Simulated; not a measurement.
# InSe (R3m): a band-gap study from r2SCAN to G0W0 at the band limit, part 2 of 3

Wanted: the gap of InSe (R3m) by functionals, hybrids and G0W0, carried to the basis limit, with what remains uncertain.

Density functionals, hybrids, G0W0, plane waves, PAW. Known limits of the many-body steps: not at the basis limit; screening runs away on this mesh; no spin-orbit coupling.

So far. Step 5 (HSE06): The gap stands +0.32 eV against r2SCAN. Step 6 (PBE0): The gap stands +0.91 eV against r2SCAN.

The database entry behind the starting cell differs from later determinations by our own check (c about 1.5 % long), so it need not match the best structure at ambient conditions.

In doubt: masses and optical values from hybrid runs of this build are listed as unsure (step 11), which bears on the screening that GW takes from such a start.

## (7) Dielectric tensor

ε∞ sets how strongly the crystal screens. Perturbation theory gives it with local fields and without a sum over empty bands.

This step: dielectric response by perturbation theory, r2SCAN, plane waves, PAW.

input.yaml

```yaml
crystal:
  lattice:
    - [2.0, 1.1547005384, 8.44]
    - [-2.0, 1.1547005384, 8.44]
    - [0.0, -2.3094010768, 8.44]
  atoms:
    - { symbol: In, position: [0.0, 0.0, 0.0] }
    - { symbol: In, position: [0.1114, 0.1114, 0.1114] }
    - { symbol: Se, position: [0.6165, 0.6165, 0.6165] }
    - { symbol: Se, position: [0.8281, 0.8281, 0.8281] }
kpoints:
  mp_grid: { grid: [6, 6, 6] }
hamiltonian:
  xc: r2scan
scf:
  occupations: { method: fixed }
dielectric: {}
```

The run is started by

```
$ dft run input.yaml --threads 3 --pin off --max-ram 92160MiB --backend cuda --events-out ev --progress --plain --runs-dir out --devices 1 --max-vram 13GiB  # rebuilt from the run's record
```

Numbers of over 12 decimals in the logs are rounded to 6 here.

Log:

```text
GPUs: using 1 of 1 available (devices: 1).
[...]
GPU FFT provider: cuFFT
GPU libraries: cuBLAS 13.8.2, cuFFT 12.4.0, cuSOLVER 12.3.4
Crystal: 4 atoms, lattice volume = 116.948 Å³
Basis set: ecut = 500 eV, 2965 PW (Γ), exchange–correlation on 256×256×256 points (64 copies of the dense FFT grid, shifted against one another)
Bands: 35, of which v1, the nominal top of the filled ones, is band 29 counted from 1 (28 counted from 0)
Symmetry: 6 space group operations
k-points: 68 of 216 (irreducible under 2 space group operations, time reversal used)
[...]
GPU buffer pool allocated for 262144 grid points (all kernels)
[...]
SCF iter   1: F=—  HF=-22182.574321 eV  |F-HF|=—  |Δ(HF+E_count)|=         —  Δρ=5.95e-3  dr2=3.11e-2  dr2_τ=1.58e-2  ethr=1.77e-3  ⟨swp⟩=5.0  Hψ=8582  notcnv=0  defer=272
[...]
SCF iter  10: F=-22182.588159 eV  HF=-22182.588159 eV  |F-HF|=3.64e-12  |Δ(HF+E_count)|=  1.31e-10  Δρ=6.60e-8  dr2=6.16e-12  dr2_τ=1.66e-13  ethr=1.00e-12  ⟨swp⟩=8.7  Hψ=8106  notcnv=0
SCF 1 converged in 10 iterations: F = -22182.588159 eV  dr2 = 6.16e-12
[...]
the response reads at least the filled bands of the reference SCF and the lowest empty band at each k-point, and that SCF's band table does not vouch for those bands. The notice of the band table in this run's record says why
[...]
SCF 1 converged in 4 iterations: F = -22182.533252 eV  dr2 = 7.84e-8
[...]
SCF converged after 10 iterations
Free energy (F): -22182.588159 eV
[...]
Internal energy: -22182.588159 eV  (E = F + TS)
E sigma→0 (E₀):  -22182.588159 eV
Fermi energy:    7.050251 eV
[...]
--- Band table (eV; the first three rows and the last of 68) ---
  k-point 0: bands = [... 25 lower, 5.6815, 5.6815, 5.7745, 5.7745, 9.1061, 9.6370, 11.7993, 11.7993, ... 2 higher]
  k-point 1: bands = [... 25 lower, 5.1352, 5.3546, 5.4886, 5.9777, 9.5446, 10.1889, 11.2051, 12.0308, ... 2 higher]
  k-point 2: bands = [... 25 lower, 4.8392, 4.8743, 4.9640, 5.8225, 8.8927, 9.4367, 11.2040, 11.6919, ... 2 higher]
  k-point 67: bands = [... 25 lower, 5.6113, 5.8510, 5.8510, 7.0503, 7.9171, 9.6821, 11.7170, 11.7170, ... 2 higher]
--- Dielectric response (ions clamped): 3 representative field directions + reference, inside a basis on a mesh of 1000 k-points (Σ response iterations 21) ---
  ε∞ (high-frequency dielectric tensor):
        7.344230     0.000000    -0.000000
        0.000000     7.344230    -0.000000
        0.000000    -0.000000     7.098955
  Born effective charges Z* (e; rows j = field, columns β = displacement):
    site 0:
         2.38107    0.00000   -0.00000
         0.00000    2.38107   -0.00000
        -0.00000   -0.00000    1.20424
    site 1:
         2.41795    0.00000    0.00000
         0.00000    2.41795   -0.00000
[...]
site 2:
[...]
0.00000    0.00000   -1.21641
    site 3:
        -2.38689    0.00000    0.00000
         0.00000   -2.38689    0.00000
         0.00000    0.00000   -1.15943
  Z* charge neutrality: 1.485e-2 e pre-enforcement
  solved inside a basis spanned on kpoints, on 10×10×10 k-points transformed towards the longest dipole: ε∞ is read to err by 4.3e-2, Z* by 2.4e-2 e (field_mesh: kpoints solves on kpoints); Z* is corrected for what the basis lacks
```

The job ended after 2.9 min (1 × NVIDIA H100 80GB HBM3 (shared by 6 runs) with 3 threads of AMD EPYC 7R13 (Zen 3), shared host; peak memory 5.8 GiB).

Numbers from this step:

```
stated error of ε∞ : 0.043
```

One over ε∞ averages 0.14, under the quarter of exact exchange in PBE0, which by this rule of thumb may open the gap too far.

High-frequency dielectric tensor:

```
7.34 0.00 0.00
0.00 7.34 0.00
0.00 0.00 7.10
```

## (8) G0W0, 4×4×4 mesh, 123 empty bands, screening to 60 eV

G0W0 replaces the xc potential by the self-energy, built once from these orbitals. Only a window of levels is corrected, while the sums run over the empty bands that the input names.

This step: G0W0 on r2SCAN, plane waves, PAW.

input.yaml, the sections that differ from step 7:

```yaml
kpoints:
  mp_grid: { grid: [4, 4, 4] }
gw:
  n_empty_bands: 123
  ecut_chi: 60
  qp_bands: [v2, c2]
  qp_kpoints: band_edges
  screening: { model: contour_deformation }
# crystal, hamiltonian, scf: as in step 7
# dielectric: removed
```

Log:

```text
GPUs: using 1 of 1 available (devices: 1).
[...]
GPU FFT provider: cuFFT
GPU libraries: cuBLAS 13.8.2, cuFFT 12.4.0, cuSOLVER 12.3.4
Crystal: 4 atoms, lattice volume = 116.948 Å³
Basis set: ecut = 500 eV, 2965 PW (Γ), exchange–correlation on 256×256×256 points (64 copies of the dense FFT grid, shifted against one another)
Bands: 35, of which v1, the nominal top of the filled ones, is band 29 counted from 1 (28 counted from 0)
[...]
2    31      9.3540    -9.6547    -3.4751   -13.6887  0.7863     9.9216     9.9129  root
[...]
12    28      5.8666   -18.3293     2.1135   -16.1895  0.7672     5.8403     5.8403  root
    12    29      7.0613   -16.3134     1.2114   -15.0772  0.7822     7.0365     7.0365  root
    12    30      7.9252   -10.1624    -2.9834   -13.6002  0.8035     8.3817     8.3796  root
    12    31      9.6901    -8.0609    -3.7365   -12.2070  0.7957    10.1029    10.0996  root
[key lines of the parts left out:]
SCF converged after 7 iterations
Free energy (F): -22182.526813 eV
Fermi energy:    7.061300 eV
```

Elapsed: 33 s, on 1 × NVIDIA H100 80GB HBM3 (shared by 6 runs) with 3 threads; peak memory 1.9 GiB; 60 s of CPU time.

This step gave:

```yaml
bands_summed: 152
rpa_eps_infinity_on_this_mesh_eigenvalues: 8.009, 8.009, 10.51
plane_waves_in_the_screening_matrix: 137
g0w0_gap_on_the_mesh: 1.343 eV
k_of_the_valence_top: -0.5, -0.5, -0.5
k_of_the_conduction_bottom: -0.5, -0.5, -0.5
starting_gap_on_the_mesh: 0.8639 eV
least_direct_g0w0_gap_on_the_computed_points: 1.343 eV
```

The gap on the mesh goes from 0.86 eV to 1.34 eV, a correction of +0.48 eV. Between the two edge states, bare exchange in place of the xc potential would open the gap by 4.67 eV, and correlation takes back 4.19 eV.

## (9) G0W0, 4×4×4 mesh, 349 empty bands, screening to 120 eV

Another rung: the empty bands reach about as high as the screening cutoff, so the two stay in balance.

input.yaml: that of step 8 with these lines changed.

```diff
@@ -17,4 +17,4 @@
 gw:
-  n_empty_bands: 123
-  ecut_chi: 60
+  n_empty_bands: 349
+  ecut_chi: 120
   qp_bands: [v2, c2]
```

Log:

```text
GPUs: using 1 of 1 available (devices: 1).
[...]
GPU FFT provider: cuFFT
GPU libraries: cuBLAS 13.8.2, cuFFT 12.4.0, cuSOLVER 12.3.4
Crystal: 4 atoms, lattice volume = 116.948 Å³
Basis set: ecut = 500 eV, 2965 PW (Γ), exchange–correlation on 256×256×256 points (64 copies of the dense FFT grid, shifted against one another)
Bands: 35, of which v1, the nominal top of the filled ones, is band 29 counted from 1 (28 counted from 0)
[...]
2    31      9.3540    -9.6547    -3.7942   -13.6887  0.7838     9.5950     9.5938  root
[...]
12    28      5.8666   -18.3293     1.7385   -16.1895  0.7635     5.4622     5.4653  root
    12    29      7.0613   -16.3134     0.8499   -15.0772  0.7786     6.6735     6.6751  root
    12    30      7.9252   -10.1624    -3.3090   -13.6002  0.8012     8.0541     8.0540  root
    12    31      9.6901    -8.0609    -4.0084   -12.2070  0.7941     9.8280     9.8277  root
[key lines of the parts left out:]
SCF converged after 7 iterations
Free energy (F): -22182.526813 eV
Fermi energy:    7.061300 eV
```

Run time: 80 s. Hardware: 1 × NVIDIA H100 80GB HBM3 (shared by 6 runs) with 3 threads; peak memory 2.3 GiB; 2.1 min of CPU time.

Numbers from this step:

| Quantity | Value |
| --- | --- |
| bands summed | 378 |
| RPA ε∞ on this mesh (eigenvalues) | 7.956, 7.956, 10.49 |
| plane waves in the screening matrix | 363 |
| G0W0 gap on the mesh | 1.379 eV |
| k of the valence top | -0.5, -0.5, -0.5 |
| k of the conduction bottom | -0.5, -0.5, -0.5 |
| starting gap on the mesh | 0.8639 eV |
| least direct G0W0 gap on the computed points | 1.379 eV |

Against the run with 4×4×4 mesh, 123 empty bands, screening to 60 eV, the gap moves by +0.04 eV.

## (10) G0W0, 4×4×4 mesh, 751 empty bands, screening to 200 eV

input.yaml: that of step 9 with these lines changed.

```diff
@@ -17,4 +17,4 @@
 gw:
-  n_empty_bands: 349
-  ecut_chi: 120
+  n_empty_bands: 751
+  ecut_chi: 200.0
   qp_bands: [v2, c2]
```

Log:

```text
GPUs: using 1 of 1 available (devices: 1).
[...]
GPU FFT provider: cuFFT
GPU libraries: cuBLAS 13.8.2, cuFFT 12.4.0, cuSOLVER 12.3.4
Crystal: 4 atoms, lattice volume = 116.948 Å³
Basis set: ecut = 500 eV, 2965 PW (Γ), exchange–correlation on 256×256×256 points (64 copies of the dense FFT grid, shifted against one another)
Bands: 35, of which v1, the nominal top of the filled ones, is band 29 counted from 1 (28 counted from 0)
Symmetry: 6 space group operations
[...]
k-points: 13 of 64 (time reversal used)
[...]
GPU buffer pool allocated for 262144 grid points (all kernels)
[...]
SCF iter   1: F=—  HF=-22182.513806 eV  |F-HF|=—  |Δ(HF+E_count)|=         —  Δρ=6.19e-3  dr2=3.79e-2  dr2_τ=1.63e-2  ethr=1.77e-3  ⟨swp⟩=5.0  Hψ=1636  notcnv=0  defer=52
[...]
SCF iter   7: F=-22182.526813 eV  HF=-22182.526813 eV  |F-HF|=1.94e-8  |Δ(HF+E_count)|=   2.42e-7  Δρ=4.89e-6  dr2=3.93e-8  dr2_τ=2.17e-9  ethr=1.72e-10  ⟨swp⟩=9.5  Hψ=1740  notcnv=0
SCF 1 converged in 7 iterations: F = -22182.526813 eV  dr2 = 3.93e-8
[...]
G₀W₀ screening: q 1/13
[... further progress lines ...]
[...]
SCF converged after 7 iterations
Free energy (F): -22182.526813 eV
[...]
Internal energy: -22182.526813 eV  (E = F + TS)
E sigma→0 (E₀):  -22182.526813 eV
Fermi energy:    7.061300 eV
[...]
--- Band table (eV; the first three rows and the last of 13) ---
  k-point 0: bands = [... 25 lower, 5.6972, 5.6972, 5.7897, 5.7897, 9.1163, 9.6448, 11.8005, 11.8005, ... 2 higher]
  k-point 1: bands = [... 25 lower, 4.9589, 5.0949, 5.2313, 6.0258, 9.4079, 9.6048, 11.5174, 11.7386, ... 2 higher]
  k-point 2: bands = [... 25 lower, 4.6266, 4.6374, 4.7376, 5.3410, 8.5521, 9.3540, 11.0638, 11.4251, ... 2 higher]
  k-point 12: bands = [... 25 lower, 5.6266, 5.8666, 5.8666, 7.0613, 7.9252, 9.6901, 11.7184, 11.7184, ... 2 higher]
[...]
1    28      5.2313   -17.6798     1.7125   -15.3716  0.7573     4.6246     4.6356  root
     1    29      6.0258   -15.7995     1.1742   -14.0203  0.7678     5.4097     5.4209  root
     1    30      9.4079    -7.7182    -3.8406   -11.5787  0.7951     9.4278     9.4278  root
     1    31      9.6048    -9.7495    -3.9625   -13.8096  0.7830     9.7025     9.7023  root
     2    28      4.7376   -17.2834     1.8581   -14.8170  0.7511     4.1165     4.1293  root
     2    29      5.3410   -15.5083     1.3062   -13.5842  0.7641     4.7115     4.7232  root
     2    30      8.5521    -7.7342    -3.4875   -11.1958  0.8005     8.5261     8.5261  root
     2    31      9.3540    -9.6547    -3.9431   -13.6887  0.7836     9.4451     9.4449  root
     3    28      5.3320   -17.8988     1.6940   -15.6113  0.7586     4.7281     4.7385  root
     3    29      6.2429   -15.9825     1.0789   -14.3074  0.7712     5.6372     5.6467  root
     3    30      9.2398    -9.3666    -3.8257   -13.2553  0.7916     9.3028     9.3027  root
     3    31      9.6077    -8.0279    -3.9013   -11.9733  0.7896     9.6519     9.6518  root
     5    28      5.1265   -17.1748     1.8392   -14.7543  0.7447     4.5343     4.5452  root
     5    29      5.7605   -15.6590     1.1451   -13.8950  0.7720     5.1309     5.1416  root
     5    30      9.3959    -8.5068    -3.7176   -12.2707  0.7915     9.4421     9.4421  root
     5    31      9.7962    -9.4327    -3.8922   -13.4125  0.7812     9.8838     9.8837  root
     6    28      4.9278   -17.6966     1.8211   -15.2668  0.7539     4.3074     4.3192  root
     6    29      5.5083   -15.2386     1.1731   -13.4426  0.7695     4.8745     4.8855  root
     6    30      8.5619    -8.7392    -3.6155   -12.3777  0.7998     8.5849     8.5848  root
     6    31      9.3204    -8.8331    -3.7548   -12.6220  0.7845     9.3545     9.3545  root
     9    28      4.8583   -17.5789     1.8402   -15.1300  0.7527     4.2375     4.2496  root
     9    29      5.3493   -15.0100     1.2034   -13.1829  0.7672     4.7134     4.7257  root
     9    30      8.8431    -8.1652    -3.5926   -11.7521  0.7946     8.8373     8.8373  root
     9    31      9.0172    -9.2966    -3.7482   -13.1008  0.7911     9.0732     9.0731  root
[...]
11    28      4.3559   -16.1923     2.0047   -13.5893  0.7326     3.7426     3.7577  root
    11    29      5.4836   -15.6083     1.3212   -13.6689  0.7634     4.8528     4.8654  root
    11    30      9.2421    -7.3580    -3.5613   -10.9211  0.7952     9.2439     9.2439  root
    11    31      9.9617   -10.3878    -4.0517   -14.5771  0.7773    10.0996    10.0993  root
    12    28      5.8666   -18.3293     1.5683   -16.1895  0.7631     5.2867     5.2951  root
    12    29      7.0613   -16.3134     0.6908   -15.0772  0.7783     6.5115     6.5160  root
    12    30      7.9252   -10.1624    -3.4768   -13.6002  0.8009     7.8862     7.8862  root
    12    31      9.6901    -8.0609    -4.1335   -12.2070  0.7940     9.7026     9.7026  root
```

The job ended after 1.8 min (1 × NVIDIA H100 80GB HBM3 (shared by 6 runs) with 3 threads; peak memory 3.6 GiB).

This step gave:

| Item | Value |
| --- | --- |
| bands summed | 780 |
| RPA ε∞ on this mesh (eigenvalues) | 7.958, 7.958, 10.50 |
| plane waves in the screening matrix | 733 |
| q-points in the mesh | 64 |
| G0W0 gap on the mesh | 1.370 eV |
| k of the valence top | -0.5, -0.5, -0.5 |
| k of the conduction bottom | -0.5, -0.5, -0.5 |
| starting gap on the mesh | 0.8639 eV |
| Z at the valence top | 0.7783 |
| Z at the conduction bottom | 0.8009 |
| least direct G0W0 gap on the computed points | 1.370 eV |

Against the run with 4×4×4 mesh, 349 empty bands, screening to 120 eV, the gap moves by −0.009 eV.

Limits: finite bands, cutoff and mesh; no spin-orbit coupling. v1 is the top filled band, c1 the lowest empty one. Levels before and after the correction, in eV, zero at the valence-band top of each column:

|  | conduction bottom | valence top |
| --- | --- | --- |
| Kohn-Sham | 0.86 | 0.00 |
| G0W0 | 1.37 | 0.00 |

|  | level | occupation | energy (eV) |
| --- | --- | --- | --- |
| Kohn-Sham | (-0.5 -0.5 -0.5) v2 | 2 | -1.195 |
| Kohn-Sham | (-0.5 -0.5 -0.5) v1 | 2 | 0.000 |
| Kohn-Sham | (-0.5 -0.5 -0.5) c1 | 0 | 0.864 |
| Kohn-Sham | (-0.5 -0.5 -0.5) c2 | 0 | 2.629 |
| G0W0 | (-0.5 -0.5 -0.5) v2 | 2 | -1.221 |
| G0W0 | (-0.5 -0.5 -0.5) v1 | 2 | 0.000 |
| G0W0 | (-0.5 -0.5 -0.5) c1 | 0 | 1.370 |
| G0W0 | (-0.5 -0.5 -0.5) c2 | 0 | 3.187 |

The parts of the quasiparticle energy at the two band edges (eV; QP = start + Σx + Σc − Vxc):

| run | edge | start | Σx | Σc | Vxc | Z | QP |
| --- | --- | --- | --- | --- | --- | --- | --- |
| 152 bands | valence top | 7.06 | -16.31 | 1.21 | -15.08 | 0.78 | 7.04 |
| 152 bands | conduction bottom | 7.93 | -10.16 | -2.98 | -13.60 | 0.80 | 8.38 |
| 378 bands | valence top | 7.06 | -16.31 | 0.85 | -15.08 | 0.78 | 6.68 |
| 378 bands | conduction bottom | 7.93 | -10.16 | -3.31 | -13.60 | 0.80 | 8.05 |
| 780 bands | valence top | 7.06 | -16.31 | 0.69 | -15.08 | 0.78 | 6.52 |
| 780 bands | conduction bottom | 7.93 | -10.16 | -3.48 | -13.60 | 0.80 | 7.89 |

## (11) G0W0@HSE06, 4×4×4 mesh, 349 empty bands, screening to 120 eV

The same correction from a different start measures what one shot leaves open. Bands and cutoff differ from the step before, so it is read against an earlier run that matches them.

This step: G0W0 on HSE06, plane waves, PAW.

input.yaml: that of step 10 with these lines changed.

```diff
@@ -13,3 +13,3 @@
 hamiltonian:
-  xc: r2scan
+  xc: hse06
 scf:
@@ -17,4 +17,4 @@
 gw:
-  n_empty_bands: 751
-  ecut_chi: 200.0
+  n_empty_bands: 349
+  ecut_chi: 120
   qp_bands: [v2, c2]
```

Log:

```text
GPUs: using 1 of 1 available (devices: 1).
[...]
GPU FFT provider: cuFFT
GPU libraries: cuBLAS 13.8.2, cuFFT 12.4.0, cuSOLVER 12.3.4
Crystal: 4 atoms, lattice volume = 116.948 Å³
Basis set: ecut = 420 eV, 2309 PW (Γ)
Bands: 35, of which v1, the nominal top of the filled ones, is band 29 counted from 1 (28 counted from 0)
Symmetry: 6 space group operations
[...]
k-points: 13 of 64 (time reversal used)
[...]
2    30      8.6823    -7.4339    -3.3481   -10.7634  0.8132     8.6636     8.6636  root
     2    31      9.5948    -9.3792    -3.7504   -13.2039  0.7994     9.6692     9.6691  root
[...]
12    28      5.6014   -18.2079     1.6276   -16.3064  0.7795     5.3265     5.3274  root
    12    29      6.8726   -16.2048     0.8259   -15.0695  0.7936     6.5628     6.5632  root
    12    30      8.0561    -9.8748    -3.3320   -13.2543  0.8140     8.1036     8.1035  root
    12    31      9.8311    -7.9417    -3.9347   -11.9341  0.8072     9.8888     9.8887  root
[key lines of the parts left out:]
Free energy (F): -22146.860703 eV
Fermi energy:    6.872648 eV
```

Run time: 1.9 min. Hardware: 1 × NVIDIA H100 80GB HBM3 (shared by 6 runs) with 3 threads; peak memory 2.1 GiB; 2.6 min of CPU time.

This step gave:

- bands summed: 378
- RPA ε∞ on this mesh (eigenvalues): 7.032, 7.032, 7.452
- plane waves in the screening matrix: 363
- G0W0 gap on the mesh: 1.540 eV
- k of the valence top: -0.5, -0.5, -0.5
- k of the conduction bottom: -0.5, -0.5, -0.5
- starting gap on the mesh: 1.183 eV
- least direct G0W0 gap on the computed points: 1.540 eV

Against the run with 4×4×4 mesh, 349 empty bands, screening to 120 eV on r2SCAN, the gap moves by +0.16 eV, while the start moved by +0.32 eV.

## (12) G0W0@r2SCAN, 4×4×4 mesh, 349 empty bands, screening to 120 eV, plasmon pole

A plasmon pole stands in for the full frequency dependence of the screening; this run shows what that costs in accuracy.

This step: G0W0 on r2SCAN, plane waves, PAW.

input.yaml: that of step 11 with these lines changed.

```diff
@@ -13,3 +13,3 @@
 hamiltonian:
-  xc: hse06
+  xc: r2scan
 scf:
@@ -21,2 +21,2 @@
   qp_kpoints: band_edges
-  screening: { model: contour_deformation }
+  screening: { model: godby_needs }
```

Log:

```text
GPUs: using 1 of 1 available (devices: 1).
[...]
GPU FFT provider: cuFFT
GPU libraries: cuBLAS 13.8.2, cuFFT 12.4.0, cuSOLVER 12.3.4
Crystal: 4 atoms, lattice volume = 116.948 Å³
Basis set: ecut = 500 eV, 2965 PW (Γ), exchange–correlation on 256×256×256 points (64 copies of the dense FFT grid, shifted against one another)
Bands: 35, of which v1, the nominal top of the filled ones, is band 29 counted from 1 (28 counted from 0)
[...]
2    31      9.3540    -9.6547    -3.7334   -13.6887  0.8103     9.6551     9.6546  root
[...]
12    28      5.8666   -18.3293     1.7729   -16.1895  0.7925     5.4989     5.4997  root
    12    29      7.0613   -16.3134     0.8753   -15.0772  0.7996     6.7000     6.7005  root
    12    30      7.9252   -10.1624    -3.2541   -13.6002  0.8156     8.1090     8.1088  root
    12    31      9.6901    -8.0609    -3.9939   -12.2070  0.8171     9.8424     9.8422  root
[key lines of the parts left out:]
SCF converged after 7 iterations
Free energy (F): -22182.526813 eV
Fermi energy:    7.061300 eV
```

Elapsed: 73 s, on 1 × NVIDIA H100 80GB HBM3 (shared by 6 runs) with 3 threads; peak memory 3.1 GiB; 2.6 min of CPU time.

Numbers from this step:

```
bands summed                                 : 378
plasmon-pole fit frequency                   : 26.15 eV
RPA ε∞ on this mesh (eigenvalues)            : 7.956, 7.956, 10.49
plane waves in the screening matrix          : 363
G0W0 gap on the mesh                         : 1.408 eV
k of the valence top                         : -0.5, -0.5, -0.5
k of the conduction bottom                   : -0.5, -0.5, -0.5
starting gap on the mesh                     : 0.8639 eV
least direct G0W0 gap on the computed points : 1.408 eV
```

Against the run with 4×4×4 mesh, 349 empty bands, screening to 120 eV, the gap moves by +0.03 eV.

(Continued in part 3 of 3.)

[Paths, hosts, dates, memory and timing lines, banners, echoed tables and standing remarks are left out of the program output.]

[Logs are printed without paths, hosts, clocks, repeated set-up lines and the standing remarks that a program may print on its own settings, such as how far it seeks lower states.]

[Runs of the session that timed out or met a known fault of the program may be left out.]

[Cells called generated may have been cut or substituted from an entry of the Crystallography Open Database or the Materials Project.]

[Hosts, paths, dates, database ids (printed as entryN), source tags and the programs' standing remarks are cut or masked in the printed files.]
